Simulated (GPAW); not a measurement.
# TlTe (GaSe-type monolayer): sheet polarisability

What do local fields do to the response of TlTe (GaSe-type monolayer)?

Main program and level: GPAW 26.7.0; LDA and many-body steps on it, plane waves.

Most raw output is cut from this account.

## Step 1: The starting structure

The cell holds 4 atoms: 2 Tl and 2 Te. Cell: a = 4.323 Å, b = 4.323 Å, c = 16.200 Å, α = 90.0°, β = 90.0°, γ = 120.0°. Vacuum lies along c.

As a file:

```
Tl Te
1.0
     4.32277    0.00000    0.00000
    -2.16139    3.74363    0.00000
     0.00000    0.00000   16.20000
Tl Te
2 2
Cartesian
  0.0000 2.4958 9.4909
  0.0000 2.4958 6.7091
  2.1614 1.2479 10.8817
  2.1614 1.2479 5.3183
```

The structure was relaxed with LDA. The runs that relaxed it are not among those shown. Spin-orbit coupling is left out unless a step names it.

## Step 2: Empty states on the mesh, 9×9×1 mesh, 348 bands

This step: GPAW 26.7.0; DFT, LDA, plane waves, PAW.

The sums over transitions need many empty states on a uniform mesh; this step solves for them.

The input, run.py:

```python
import json
import numpy as np
from gpaw.mpi import world
from gpaw import GPAW

calc = GPAW('gs.gpw').fixed_density(kpts={'size': (9, 9, 1), 'gamma': True},
    nbands=406,
    convergence={'bands': 348},
    txt='nscf.txt')
calc.write('full.gpw', mode='all')
res = {}
kpts = calc.get_ibz_k_points()
res['kpts'] = kpts
res['eigenvalues'] = [calc.get_eigenvalues(kpt=k) for k in range(len(kpts))]
res['n_electrons'] = calc.get_number_of_electrons()

if world.rank == 0:
    with open('result.json', 'w') as f:
        json.dump(res, f, default=lambda x: x.tolist())
```

Started as:

```
$ mpirun -n 4 gpaw python run.py
```

It took 6.7 min on 4 MPI ranks of Arm Neoverse V2, shared host; peak memory 1.8 GiB.

Numbers from this step:

```
gap                                                           : 0.8372 eV
k of the valence top                                          : 0.1111, 0, 0
k of the conduction bottom                                    : 0, 0, 0
least direct gap                                              : 0.9147 eV
k points computed                                             : 12
lowest point of the top converged band, above the valence top : 64.4489 eV
```

On this mesh the gap is 0.837 eV.

## Step 3: RPA response

The response function is computed on a frequency grid, with local fields up to the given cutoff.

This step: linear response, RPA, on LDA, plane waves, PAW.

The input, run.py:

```python
import json
import numpy as np
from gpaw.mpi import world
from gpaw.response.df import DielectricFunction

df = DielectricFunction('full.gpw',
    ecut=50,
    nbands=348,
    eta=0.2,
    frequencies={'type': 'nonlinear', 'domega0': 0.05, 'omega2': 10.0},
    intraband=False,
    truncation='2D',
    txt='df.txt')
res = {'optical': {}, 'eels': []}
for d in 'x':
    y0, y = df.get_polarizability(direction=d, xc='RPA', filename=None)
    res['optical'][d] = [y0.real, y0.imag, y.real, y.imag]
res['w'] = df.get_frequencies()
for q_c in [[0.1111111111, 0, 0], [0.2222222222, 0, 0], [0.4444444444, 0, 0], [0.7777777778, 0, 0], [1.2222222222, 0, 0]]:
    res['eels'].append(df.get_eels_spectrum(q_c=q_c, xc='RPA', filename=None))

if world.rank == 0:
    with open('result.json', 'w') as f:
        json.dump(res, f, default=lambda x: x.tolist())
```

Started as:

```
$ mpirun -n 4 gpaw python run.py
```

The job ended after 5 min (4 MPI ranks; peak memory 4.6 GiB; 20 min of CPU time).

Numbers from this step:

```
static polarisability of the sheet (Å) : 8.714
the same without local fields          : 9.938
```

The static value is 8.71.

The Im polarisability of the sheet has structure finer than the step of the table below, so its rows give means over 1 eV, whole bins alone (the curve runs from 0 to 39.8 eV). Peaks (eV: height): xx, no local fields 1.0: 4.55, 2.2: 10.8, 3.0: 10.5; xx, local fields 1.0: 4.32, 2.2: 8.90, 3.0: 9.41.

RPA, broadening 0.2 eV. The Im polarisability of the sheet by photon energy; means over each step:

```
photon energy (eV)  xx, no local fields (Å)  xx, local fields (Å)
                 1                     3.09                  2.84
                 2                     7.60                  6.31
                 3                     9.42                  8.32
                 4                     6.89                  5.68
                 5                     6.26                  5.04
                 6                     4.21                  4.06
                 7                     2.03                  2.09
                 8                     1.37                  1.28
                 9                     1.28                  1.02
                10                    0.985                 0.810
                11                    0.671                 0.645
                12                    0.452                 0.471
                13                    0.385                 0.375
                14                    0.385                 0.345
                15                    0.440                 0.394
                16                    0.370                 0.337
                17                    0.294                 0.312
                18                    0.234                 0.255
                19                    0.221                 0.248
                20                    0.187                 0.216
                21                    0.181                 0.194
                22                    0.172                 0.187
                23                    0.171                 0.189
                24                    0.156                 0.177
                25                    0.147                 0.149
                26                    0.142                 0.142
                27                    0.142                 0.141
                28                    0.139                 0.146
                29                    0.131                 0.136
                30                    0.114                 0.116
                31                    0.106                 0.103
                32                    0.102                0.0938
                33                   0.0919                0.0855
                34                   0.0940                0.0818
                35                   0.0892                0.0824
                36                   0.0806                0.0730
                37                   0.0881                0.0746
                38                   0.0815                0.0763
                39                   0.0788                0.0734
```

## Step 4: RPA response, fewer bands (9×9×1 mesh, 24 bands, screening to 50 eV, broadening 0.2 eV)

run.py: that of step 3 with these lines changed.

```diff
@@ -7,3 +7,3 @@
     ecut=50,
-    nbands=348,
+    nbands=24,
     eta=0.2,
@@ -18,3 +18,3 @@
 res['w'] = df.get_frequencies()
-for q_c in [[0.1111111111, 0, 0], [0.2222222222, 0, 0], [0.4444444444, 0, 0], [0.7777777778, 0, 0], [1.2222222222, 0, 0]]:
+for q_c in []:
     res['eels'].append(df.get_eels_spectrum(q_c=q_c, xc='RPA', filename=None))
```

Started as:

```
$ mpirun -n 4 gpaw python run.py
```

Elapsed: 7 s, on 4 MPI ranks; peak memory 2.4 GiB.

This step gave:

```yaml
static_polarisability_of_the_sheet_a: 8.268
the_same_without_local_fields: 9.327
```

## Step 5: RPA response, scissors (9×9×1 mesh, 348 bands, screening to 50 eV, broadening 0.2 eV)

run.py: that of step 4 with these lines changed.

```diff
@@ -7,3 +7,3 @@
     ecut=50,
-    nbands=24,
+    nbands=348,
     eta=0.2,
@@ -12,2 +12,3 @@
     truncation='2D',
+    eshift=0.5,
     txt='df.txt')
```

Started as:

```
$ mpirun -n 4 gpaw python run.py
```

Run time: 36 s. Hardware: 4 MPI ranks; peak memory 4.5 GiB; 2.4 min of CPU time.

Numbers from this step:

```yaml
static_polarisability_of_the_sheet_a: 7.205
the_same_without_local_fields: 8.187
```

The static value is 7.21.

The Im polarisability of the sheet has structure finer than the step of the table below, so its rows give means over 2 eV, whole bins alone (the curve runs from 0 to 39.8 eV). Peaks (eV: height): xx, no local fields 1.4: 4.89, 2.8: 10.9; xx, local fields 1.4: 4.63, 2.8: 9.25, 3.6: 9.53.

RPA, broadening 0.2 eV. The Im polarisability of the sheet by photon energy; means over each step:

```
photon energy (eV)  xx, no local fields (Å)  xx, local fields (Å)
                 2                     5.43                  4.68
                 4                     8.18                  7.07
                 6                     5.23                  4.58
                 8                     1.70                  1.71
                10                     1.13                 0.922
                12                    0.564                 0.566
                14                    0.385                 0.365
                16                    0.407                 0.370
                18                    0.264                 0.287
                20                    0.205                 0.235
                22                    0.177                 0.192
                24                    0.163                 0.185
                26                    0.145                 0.147
                28                    0.140                 0.145
                30                    0.123                 0.127
                32                    0.104                0.0988
                34                   0.0930                0.0841
                36                   0.0850                0.0780
                38                   0.0849                0.0756
```

## Step 6: RPA response, more bands than the file holds (9×9×1 mesh, 1044 bands, screening to 30 eV, broadening 0.2 eV)

run.py: that of step 5 with these lines changed.

```diff
@@ -6,4 +6,4 @@
 df = DielectricFunction('full.gpw',
-    ecut=50,
-    nbands=348,
+    ecut=30,
+    nbands=1044,
     eta=0.2,
@@ -12,3 +12,2 @@
     truncation='2D',
-    eshift=0.5,
     txt='df.txt')
```

Started as:

```
$ mpirun -n 4 gpaw python run.py
```

The job ended after 12 s (4 MPI ranks; peak memory 0.68 GiB).

The run stopped with an error after 12 s.

The fault put into this input: more bands than the file holds.

## Step 7: The runs together

Times are wall times on 4 MPI ranks of Arm Neoverse V2, shared host, good to a factor of about two.

The polarisability of a sheet is α = (ε − 1) L / 4π, with L the height of the cell, and does not depend on L.

```csv
run,static polarisability (Å),without local fields,time
RPA response,8.71,9.94,5 min
"RPA response, fewer bands (9×9×1 mesh, 24 bands, screening to 50 eV, broadening 0.2 eV)",8.27,9.33,7 s
"RPA response, scissors (9×9×1 mesh, 348 bands, screening to 50 eV, broadening 0.2 eV)",7.21,8.19,36 s
```

## Step 8: Summary of results

```
RPA response                                                                            : static polarisability (Å) 8.71
RPA response, fewer bands (9×9×1 mesh, 24 bands, screening to 50 eV, broadening 0.2 eV) : static polarisability (Å) 8.27
RPA response, scissors (9×9×1 mesh, 348 bands, screening to 50 eV, broadening 0.2 eV)   : static polarisability (Å) 7.21
```

In words: In the optical limit the electronic static polarisability (Å) is 8.71, against 9.94 without local fields. RPA response, fewer bands (9×9×1 mesh, 24 bands, screening to 50 eV, broadening 0.2 eV): static polarisability (Å) = 8.27. RPA response, scissors (9×9×1 mesh, 348 bands, screening to 50 eV, broadening 0.2 eV): static polarisability (Å) = 7.21. ε(0) converges slowly with a Γ-centred mesh, and this one is not shown settled. Unless a shift is named, the levels are those of the density functional, and only a kernel with a long-range part can bind an exciton.

[Paths, hosts, dates, memory and timing lines, banners, echoed tables and standing remarks are left out of the program output.]

[Logs are printed without paths, hosts, clocks, repeated set-up lines and the standing remarks that a program may print on its own settings, such as how far it seeks lower states.]

[Runs of the session that timed out or met a known fault of the program may be left out.]

[Hosts, paths, dates, database ids (printed as entryN), source tags and the programs' standing remarks are cut or masked in the printed files.]
